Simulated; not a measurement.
# CaSiB in the AlB2 type: electron–phonon coupling and resistivity, part 2 of 3

How good a conductor is CaSiB in the AlB2 type when only phonons scatter, and how much computing does the answer need?

DFT PBE, scalar-relativistic, plane waves, PAW; PAW set soft_1.

So far. Step 3 (Relaxing cell and atoms): The largest force is now zero by symmetry and the largest stress component 0.030 GPa. Step 4 (Relaxing tightly for phonons): The largest force is now zero by symmetry and the largest stress component 0.0042 GPa, small enough for phonons. The relaxed cell has a = 3.554, c = 4.368 Å (conventional setting).

The structure was built from a prototype and need not be the compound's stable phase.

## (5) Phonons: q 2×2×2, k 6×6×4

Before any scattering is computed, the phonons show whether the structure is a minimum.

File input.yaml:

```yaml
crystal:
  lattice:
    - [3.5539886235, 2.4068e-06, 0.0]
    - [-1.7769963961, 3.0778432293, 0.0]
    - [0.0, 0.0, 4.3675145948]
  atoms:
    - { symbol: Ca, position: [0.0, 0.0, 0.0] }
    - { symbol: B, position: [0.3333333333, 0.6666666667, 0.5] }
    - { symbol: Si, position: [0.6666666667, 0.3333333333, 0.5] }
kpoints:
  mp_grid: { grid: [6, 6, 4] }
hamiltonian:
  xc: pbe
  pseudopotentials: { kind: paw, paw: { folder: soft_1 } }
scf:
  occupations: { method: methfessel_paxton, width: 0.2 }
output:
  eigenvalues: true
phonons:
  method: dfpt
  qmesh: [2, 2, 2]
  temperatures: { t_max: 1000, t_step: 50 }
  qpath:
    path:
      - [[0.0, 0.0, 0.0], [0.5, 0.0, 0.0], [0.33333333, 0.33333333, 0.0], [0.0, 0.0, 0.0], [0.0, 0.0, 0.5], [0.5, 0.0, 0.5], [0.33333333, 0.33333333, 0.5], [0.0, 0.0, 0.5]]
      - [[0.5, 0.0, 0.5], [0.5, 0.0, 0.0]]
      - [[0.33333333, 0.33333333, 0.5], [0.33333333, 0.33333333, 0.0]]
    npoints: 10
```

Run with:

```bash
$ dft run input.yaml --threads 4 --pin off --max-ram 12288MiB --backend cpu --events-out ev --progress --plain --runs-dir out
```

Numbers of over 12 decimals in the logs are rounded to 6 here.

The program printed:

```text
[...]
Crystal: 3 atoms, lattice volume = 47.775 Å³
Basis set: ecut = 420 eV, 921 PW (Γ), exchange–correlation on 48×48×60 points (8 copies of the dense FFT grid, shifted against one another)
Bands: 13, of which v1, the nominal top of the filled ones, is band 9 counted from 1 (8 counted from 0)
Symmetry: 12 space group operations
k-points: 21 of 144 (time reversal used)
[...]
SCF iter   1: F=—  HF=-2610.065049 eV  |F-HF|=—  |Δ(HF+E_count)|=         —  Δρ=4.42e-2  dr2=1.16e0  ethr=3.10e-3  ⟨swp⟩=7.0  Hψ=1922  notcnv=0
[...]
SCF iter   9: F=-2609.707785 eV  HF=-2609.707785 eV  |F-HF|=9.09e-13  |Δ(HF+E_count)|=  1.33e-10  S|Δr|=    0.00e0  Δρ=5.87e-8  dr2=9.25e-13  ethr=1.00e-12  ⟨swp⟩=7.0  Hψ=1362  notcnv=0
SCF 1 converged in 9 iterations: F = -2609.707785 eV  dr2 = 9.25e-13
[...]
phonons: the bands overlap, so this run is a metal and interpolates without the dipole-dipole term. If the crystal is really an insulator or semiconductor, its LO-TO splitting is missing
NSCF: frozen V_eff on 21 k-points
WARN: eigensolver did not converge in 2 slots of this pass, the one above among them; of largest residual over every band (k=18): 1 band(s) unlocked (lowest unlocked band 12, counted from 0; max residual 1.32e-4 eV among the unlocked bands, 1.32e-4 eV over every band); of lowest unlocked band (k=13): band 12
[...]
DFPT response loops at q = (0, 0, 0) (fractional): preconditioner auto → Kerker (q_TF=auto, 2.297 Å⁻¹) (partly filled bands, converged f_vac=0.000); β = 1.00, the filter's whole step (`scf.mixing.beta` (0.50) is not read by the response loops under this deck's `scf.mixing.preconditioner`; to damp them name `kerker` or `kerker_dos`, under which they read `scf.mixing.beta`, and type it under 1.00, their step now; both keys bind the ground state too); Broyden in place of MSR1
[...]
SCF converged after 9 iterations
Stability not checked: this state was not tested for a lower state beside it, because cold or Methfessel-Paxton smearing, or corrected tetrahedra, fill the levels in a way that the test cannot read (fill_not_monotonic; see scf.lower_state_search)
Free energy (F): -2609.707785 eV
[...]
Internal energy: -2609.704384 eV  (E = F + TS)
E sigma→0 (E₀):  -2609.706934 eV
Entropy (-TS):   -0.003401 eV (-1.134 meV/atom)
Fermi energy:    9.150423 eV
[...]
--- Band table (eV; the first three rows and the last of 21) ---
  k-point 0: bands = [... 5 lower, 6.2327, 7.8248, 7.8248, 8.6060, 12.3675, 12.7228, 12.7228, 13.8075]
  k-point 1: bands = [... 5 lower, 4.7640, 7.9697, 7.9697, 10.3556, 11.8501, 11.8501, 12.5982, 12.9431]
  k-point 2: bands = [... 5 lower, 3.7869, 8.1341, 8.1341, 11.4173, 11.4173, 11.8589, 12.3268, 12.3268]
  k-point 20: bands = [... 5 lower, 1.6488, 4.3670, 7.4600, 7.7267, 12.4525, 13.9832, 14.1342, 14.6422]
--- Phonons (Γ-DFPT): 6 representative perturbations + reference (Σ response iterations 19) ---
  ASR residual: 2.890e-5 → 0.000e0 eV/Å²; symmetrization residual: 5.920e-7 eV/Å²
  ASR residual per site (eV/Å²): 2.87e-5 2.89e-5 1.77e-5
  Γ frequencies (cm⁻¹): 0.00 0.00 0.00 216.09 232.44 232.44 303.75 711.19 711.19
--- Phonons (arbitrary-q DFPT): 4 irreducible q on the 2×2×2 mesh ---
  q = [0.0000, 0.0000, 0.0000] (star 1, of the zone-centre solve; hermiticity 7.10e-8, symmetrization 7.32e-9): -0.00 -0.00 0.00 216.09 232.44 232.44 303.75 711.19 711.19
  q = [0.0000, 0.0000, -0.5000] (star 1, 6 solved perturbations in 243 linear systems a pass and spin channel, the states on 60 of 144 k-point pairs; hermiticity 2.02e-8, symmetrization 6.62e-9): 163.62 163.62 173.08 173.08 206.66 222.50 227.43 702.26 702.26
[...]
sum rule: each row above includes the acoustic sum rule's correction from the zone centre's row sums; it moved no ω² by more than (0.85 cm⁻¹)²
  mesh force constants: q→R imaginary residual 1.27e-17; ASR residual 2.890e-5 → 0.000e0 eV/Å²; symmetrization residual 1.421e-14 eV/Å²
  interpolated dispersion: 93 rows × 9 modes
  density of states and harmonic sums: on the 20×20×14 q-mesh, interpolated from the force constants of a 2×2×2 supercell (no non-analytic term)
  largest difference from the sums on the solved wave vectors: F 5.70e-2 eV, S 8.93e-5 and C_V 3.23e-5 eV/K
  zero-point energy: 0.188449 eV/cell   skipped modes (ω ≤ 0): 3   left out of the sums: 5.95e-5 of the cell's modes: C_V's classical limit lies that fraction below 3 k_B per atom; for a crystal, a wire or a layer, F and S can be off by more, and a phonons.interpolated_qmesh denser along its periods is the remedy for the sampling
```

Wall time 20 s (4 threads of Arm Neoverse V1, shared host); peak memory 0.45 GiB.

In the SCF lines HF is the Harris–Foulkes energy and dr2 the Hartree energy of the density residual, in eV; the loop may stop once dr2 is under the threshold and the program's other checks hold. Hψ counts applications of the Hamiltonian.

Numbers from this step:

```
zero point energy                                                              : 0.1884 eV/cell
share of imaginary modes in the plain interpolation between solved wavevectors : 0
highest frequency, solved or plainly interpolated                              : 711.2 cm⁻¹
Debye temperature (second moment)                                              : 716 K
```

Solved on the 2×2×2 mesh alone; all other wavevectors are interpolated. Phonon branches along the path, in cm⁻¹:

| point | branch 1 | branch 2 | branch 3 | branch 4 | branch 5 | branch 6 | branch 7 | branch 8 | branch 9 |
| --- | --- | --- | --- | --- | --- | --- | --- | --- | --- |
| Γ | 0 | 0 | 0 | 216 | 232 | 232 | 304 | 711 | 711 |
| halfway | 124 | 130 | 192 | 245 | 248 | 290 | 315 | 683 | 688 |
| M | 175 | 182 | 231 | 262 | 274 | 286 | 436 | 644 | 649 |
| halfway | 194 | 196 | 228 | 255 | 287 | 308 | 429 | 628 | 652 |
| K | 210 | 216 | 223 | 240 | 290 | 350 | 419 | 614 | 651 |
| halfway | 140 | 156 | 200 | 255 | 261 | 286 | 334 | 674 | 681 |
| Γ | 0 | 0 | 0 | 216 | 232 | 232 | 304 | 711 | 711 |
| halfway | 93 | 93 | 129 | 212 | 216 | 216 | 282 | 707 | 707 |
| A | 164 | 164 | 173 | 173 | 207 | 222 | 227 | 702 | 702 |
| halfway | 178 | 184 | 197 | 212 | 255 | 258 | 325 | 674 | 679 |
| L | 189 | 192 | 195 | 261 | 284 | 298 | 445 | 636 | 641 |
| halfway | 178 | 182 | 213 | 284 | 301 | 311 | 433 | 621 | 645 |
| H | 174 | 177 | 224 | 284 | 305 | 368 | 411 | 608 | 645 |
| halfway | 174 | 187 | 195 | 247 | 263 | 268 | 343 | 666 | 672 |
| A | 164 | 164 | 173 | 173 | 207 | 222 | 227 | 702 | 702 |
| jump to L | 189 | 192 | 195 | 261 | 284 | 298 | 445 | 636 | 641 |
| halfway | 176 | 184 | 222 | 268 | 274 | 290 | 441 | 640 | 645 |
| M | 175 | 182 | 231 | 262 | 274 | 286 | 436 | 644 | 649 |
| jump to H | 174 | 177 | 224 | 284 | 305 | 368 | 411 | 608 | 645 |
| halfway | 192 | 196 | 217 | 269 | 298 | 360 | 415 | 611 | 648 |
| K | 210 | 216 | 223 | 240 | 290 | 350 | 419 | 614 | 651 |

The phonon branches as a text plot (rows in cm⁻¹):

```
    696 |****            *************             ****
    667 |    **   ** ****             **        ****
    637 |      **** * **                **********     **********
    607 |          ***                      ****            *****
    578 |
    548 |
    519 |
    489 |
    459 |                                *
    430 |      *******                  * ***          *****  ***
    400 |             **               *     ****           **
    370 |     *                       *      **  *          ***
    341 |    *     ***  *                   *  *  *            **
    311 |****     *   ** *****           ********  *        ***
    282 |   ***************   ***    **************    **********
    252 | ******************     *  ******        ***  ** **   **
    222 |*** ***********  *********** *    ******  **** *********
    193 |   *  ***** *****       ** ********* ******* **********
    163 |     ***       * *     * ****      *********** *****
    133 |  ***          **       *
    104 | *              ***   **
     74 |  *               *  **
     44 |**                 * *
     15 |*                   *
         Γ      M   K        Γ    A      L    H      A|L  M|H   K
```

Lowest modes at the softest wavevector of the mesh. Modes at q = (0.000, 0.000, 0.500), with each element's share of the kinetic energy:

| mode | frequency (cm⁻¹) | Ca % | B % | Si % |
| --- | --- | --- | --- | --- |
| 1 | 163.6 | 0 | 28 | 72 |
| 2 | 163.6 | 0 | 28 | 72 |
| 3 | 173.1 | 100 | 0 | 0 |
| 4 | 173.1 | 100 | 0 | 0 |
| 5 | 206.7 | 0 | 78 | 22 |
| 6 | 222.5 | 0 | 22 | 78 |

Displacements in mode 2 (163.6 cm⁻¹), the largest set to 1, in the home cell (x, y, z of the real part, then of the imaginary part):
```
Ca1  0.00  0.00  0.00  0.00  0.00  0.00
B2   1.00  0.14  0.00  0.01 -0.05  0.00
Si3  1.00  0.14  0.00  0.01 -0.05  0.00
```

Displacements in mode 5 (206.7 cm⁻¹), the largest set to 1, in the home cell:
```
Ca1  0.00  0.00  0.00
B2   0.00  0.00  1.00
Si3  0.00  0.00 -0.33
```

Among the solved wavevectors the lowest mode, translations apart, is 164 cm⁻¹, so these are real on this k mesh.

## (6) Coupling and resistivity: q 2×2×2, k 6×6×4, scattering 8×8×8

The cheapest meshes give a first estimate and the cost of a run.

Changes to input.yaml since step 5:

```diff
@@ -28 +28,6 @@
     npoints: 10
+  electrical_resistivity:
+    mesh: [8, 8, 8]
+    temperatures: [20.0, 50.0, 77.0, 100.0, 150.0, 200.0, 300.0, 400.0, 600.0, 800.0]
+  superconductivity: { mesh: [8, 8, 8], eliashberg_equations: false }
+  electron_occupations: "off"
```

The program printed:

```text
[...]
Crystal: 3 atoms, lattice volume = 47.775 Å³
Basis set: ecut = 420 eV, 921 PW (Γ), exchange–correlation on 48×48×60 points (8 copies of the dense FFT grid, shifted against one another)
Bands: 13, of which v1, the nominal top of the filled ones, is band 9 counted from 1 (8 counted from 0)
Symmetry: 12 space group operations
k-points: 21 of 144 (time reversal used)
[...]
SCF iter   1: F=—  HF=-2610.065049 eV  |F-HF|=—  |Δ(HF+E_count)|=         —  Δρ=4.42e-2  dr2=1.16e0  ethr=3.10e-3  ⟨swp⟩=7.0  Hψ=1922  notcnv=0
[...]
SCF iter   9: F=-2609.707785 eV  HF=-2609.707785 eV  |F-HF|=9.09e-13  |Δ(HF+E_count)|=  1.33e-10  S|Δr|=    0.00e0  Δρ=5.87e-8  dr2=9.25e-13  ethr=1.00e-12  ⟨swp⟩=7.0  Hψ=1362  notcnv=0
SCF 1 converged in 9 iterations: F = -2609.707785 eV  dr2 = 9.25e-13
[...]
SCF iter   1: F=—  HF=-2610.065049 eV  |F-HF|=—  |Δ(HF+E_count)|=         —  Δρ=4.42e-2  dr2=1.16e0  ethr=3.10e-3  ⟨swp⟩=7.0  Hψ=1922  notcnv=0
[...]
SCF iter   9: F=-2609.707785 eV  HF=-2609.707785 eV  |F-HF|=1.36e-12  |Δ(HF+E_count)|=  1.26e-10  S|Δr|=    0.00e0  Δρ=5.82e-8  dr2=9.17e-13  ethr=1.00e-12  ⟨swp⟩=3.0  Hψ=667  notcnv=0
SCF 2 converged in 9 iterations: F = -2609.707785 eV  dr2 = 9.17e-13
[...]
SCF converged after 9 iterations
[...]
Free energy (F): -2609.707785 eV
[...]
Internal energy: -2609.704384 eV  (E = F + TS)
E sigma→0 (E₀):  -2609.706934 eV
Entropy (-TS):   -0.003401 eV (-1.134 meV/atom)
Fermi energy:    9.150423 eV
[...]
--- Band table (eV; the first three rows and the last of 21) ---
  k-point 0: bands = [... 5 lower, 6.2327, 7.8248, 7.8248, 8.6060, 12.3675, 12.7228, 12.7228, 13.8075]
  k-point 1: bands = [... 5 lower, 4.7640, 7.9697, 7.9697, 10.3556, 11.8501, 11.8501, 12.5982, 12.9431]
  k-point 2: bands = [... 5 lower, 3.7869, 8.1341, 8.1341, 11.4173, 11.4173, 11.8589, 12.3268, 12.3268]
  k-point 20: bands = [... 5 lower, 1.6488, 4.3670, 7.4600, 7.7267, 12.4525, 13.9832, 14.1342, 14.6422]
[...]
ASR residual: 2.857e-5 → 0.000e0 eV/Å²; symmetrization residual: 2.944e-7 eV/Å²
  ASR residual per site (eV/Å²): 2.81e-5 2.86e-5 1.84e-5
  Γ frequencies (cm⁻¹): 0.00 0.00 0.00 216.09 232.44 232.44 303.75 711.19 711.19
--- Phonons (arbitrary-q DFPT): 4 irreducible q on the 2×2×2 mesh ---
[...]
interpolated dispersion: 93 rows × 9 modes
[...]
--- Electrical resistivity: potentials and phonons of a 2×2×2 supercell ---
  scattering by harmonic phonons alone, with no dipole-dipole term; scattering by other electrons, impurities, surfaces and spin disorder is left out, and so is spin–orbit coupling
  the resistivity is that of a variational response, whose dependence on the energy is improved iteratively
  at the Fermi level of each mesh (of a tensor a third of its trace):
           mesh   spin    states/(eV spin)  plasma energy (eV)         λ      λ_tr    ħω_log (meV)
          8×8×8                     0.5215              4.4936    0.4220    0.4718          31.657
          4×4×4                     0.6211              4.2272    0.4874    0.5769          31.698
  resistivity on the deck's mesh, µΩ·cm:
     T (K)       trace/3  mesh converged            xx            yy            zz    lowest order   relaxation time
     20.00     4.3732e-4              no     3.5083e-4     3.5083e-4     6.1031e-4       1.2354e-3         6.8897e-4
     50.00     1.6232e-1              no     1.5831e-1     1.5831e-1     1.7035e-1       3.0972e-1         1.7076e-1
     77.00      1.1184e0              no      1.0773e0      1.0773e0      1.2008e0        1.6769e0          1.1255e0
    100.00      2.7220e0              no      2.5840e0      2.5840e0      2.9980e0        3.5354e0          2.6732e0
    150.00      7.5424e0              no      7.0198e0      7.0198e0      8.5878e0        8.4033e0          7.2185e0
    200.00      1.2783e1              no      1.1828e1      1.1828e1      1.4694e1        1.3504e1          1.2135e1
    300.00      2.2951e1              no      2.1228e1      2.1228e1      2.6397e1        2.3496e1          2.1683e1
    400.00      3.2547e1              no      3.0119e1      3.0119e1      3.7403e1        3.3060e1          3.0699e1
    600.00      5.0605e1              no      4.6753e1      4.6753e1      5.8307e1        5.1271e1          4.7674e1
    800.00      6.7849e1              no      6.2449e1      6.2449e1      7.8650e1        6.8813e1          6.3875e1
  mean free path at 20 K (of a tensor a third of its trace): 493624 nm by what each carries, 386505 by the Fermi surface alone
  Hall coefficient in a weak field at 20 K (a third of the trace): -2.634e-11 m³/C (as a tensor it moves by 49.7 % between the two finest meshes); by each state's relaxation time: -9.440e-11 m³/C; by a constant relaxation time: (none: it, or that of a finer mesh, parts from a neighbouring mesh's by over half of the finer one's)
[...]
the resistivity times a path that all electrons share, by the Fermi surface of the deck's mesh alone (a third of the trace): 1.605e-15 Ω·m²
  not converged in the mesh (λ; λ_tr; the resistivity at 20 K by 54.81 %; the resistivity at 50 K by 137.46 %; the resistivity at 77 K by 146.10 %; the resistivity at 100 K by 142.50 %; the resistivity at 150 K by 134.82 %; the resistivity at 200 K by 130.75 %; the resistivity at 300 K by 124.21 %; the resistivity at 400 K by 117.19 %; the resistivity at 600 K by 104.10 %; the resistivity at 800 K by 92.20 %): betwee [...]
  vibrations of 8 cells: unjudged by the run; compare a larger repeat
  the changes of the potential over all sites missed a rigid shift's by 0.00 % (the site terms' by 0.01 %)
  between the force constants' wavevectors the phonons are obtained by Fourier interpolation alone: phonons.electron_occupations is off
--- Superconductivity: potentials and phonons of a 2×2×2 supercell ---
  pairing by harmonic phonons, in the closed forms alone; spin fluctuations are left out, and so is spin–orbit coupling
           mesh         λ    ħω_log (meV)  μ* declared at (meV)
          8×8×8    0.4220          31.657               37.516
          4×4×4    0.4874          31.698               37.406
  λ by the species' shares of the modes' patterns: Ca 0.1409, B 0.1603, Si 0.1207
  transition temperature on the deck's mesh (K), isotropic and anisotropic, restricted to the Fermi surface (FSR) and over the full bandwidth (FBW), and the last with the density of states resolved in a narrower window:
        μ*   McMillan   Allen–Dynes      iso. FSR      iso. FBW    aniso. FSR    aniso. FBW  narrow window
      0.08      3.057         3.115             -             -             -             -              -
      0.10      2.064         2.099             -             -             -             -              -
      0.12      1.295         1.315             -             -             -             -              -
      0.13      0.991         1.006             -             -             -             -              -
      0.14      0.738         0.749             -             -             -             -              -
      0.16      0.370         0.375             -             -             -             -              -
      0.20      0.050         0.051             -             -             -             -              -
  not judged without the Eliashberg equations: between neighbouring meshes, the two finest first, λ moves by 15.52 %
  vibrations of 8 cells: unjudged by the run; compare a larger repeat
[...]
```

The job ended after 32 s (4 threads; peak memory 0.66 GiB; 2 min of CPU time).

This step gave:

- resistivity at 300 K: 22.95 μΩ cm, mean of the axes
- coupling constant λ: 0.422
- density of states at the Fermi level: 0.5215 states/eV a spin and cell
- log mean phonon energy ħω_log: 31.66 meV
- transport coupling constant λ_tr: 0.4577, 0.4577, 0.5 (xx, yy, zz)
- Drude plasma energy: 4.556, 4.556, 4.367 eV (xx, yy, zz)
- resistivity times mean free path: 15.28, 15.28, 17.59 × 10⁻¹⁶ Ω m² (xx, yy, zz)
- second-moment phonon energy ħω₂: 37.52 meV

The Eliashberg function α²F has structure finer than the step of the table below, so its rows give means over 2.5 meV, whole bins alone (the curve runs from 0.344 to 87.8 meV). Peaks (meV: height): α²F 21.70: 0.298, 32.72: 0.688, 34.79: 0.630, 80.94: 0.352; α²F tr 21.70: 0.293, 27.21: 0.283, 32.72: 0.79, 34.79: 0.679, 80.94: 0.418.

Table of Eliashberg function α²F by phonon energy; means over each step:

| phonon energy (meV) | α²F | α²F tr |
| --- | --- | --- |
| 5.0 | 6.5e-5 | 3.0e-5 |
| 7.5 | 4.3e-4 | 2.7e-4 |
| 10.0 | 0.00178 | 0.00117 |
| 12.5 | 0.00464 | 0.00335 |
| 15.0 | 0.0110 | 0.00936 |
| 17.5 | 0.0294 | 0.0282 |
| 20.0 | 0.101 | 0.104 |
| 22.5 | 0.196 | 0.219 |
| 25.0 | 0.139 | 0.186 |
| 27.5 | 0.216 | 0.246 |
| 30.0 | 0.228 | 0.255 |
| 32.5 | 0.563 | 0.658 |
| 35.0 | 0.528 | 0.571 |
| 37.5 | 0.158 | 0.153 |
| 40.0 | 0.0296 | 0.0270 |
| 42.5 | 0.0177 | 0.0141 |
| 45.0 | 0.0152 | 0.00994 |
| 47.5 | 0.0180 | 0.0114 |
| 50.0 | 0.0226 | 0.0149 |
| 52.5 | 0.0375 | 0.0275 |
| 55.0 | 0.00342 | 0.00282 |
| 57.5 | 0 | 0 |
| 60.0 | 0 | 0 |
| 62.5 | 0 | 0 |
| 65.0 | 0 | 0 |
| 67.5 | 0 | 0 |
| 70.0 | 0 | 0 |
| 72.5 | 0 | 0 |
| 75.0 | 0.00276 | 0.00399 |
| 77.5 | 0.0534 | 0.0845 |
| 80.0 | 0.189 | 0.265 |
| 82.5 | 0.171 | 0.222 |
| 85.0 | 0.0983 | 0.116 |

Some states were left unconverged by the eigensolver. By its own test the run is not converged in the mesh. λ = 0.422 and 22.9 μΩ cm at 300 K. The run's own test puts 124 % between its two finest meshes on the component of the resistivity at 300 K that moves most, so it is not converged. By the run's own test λ moves by 16 % between its two finest scattering meshes.

[end of part 2 of 3]

[Logs are printed without paths, hosts, clocks, repeated set-up lines and the standing remarks that a program may print on its own settings, such as how far it seeks lower states.]

[Hosts, paths, dates, database ids (printed as entryN), source tags and the programs' standing remarks are cut or masked in the printed files.]
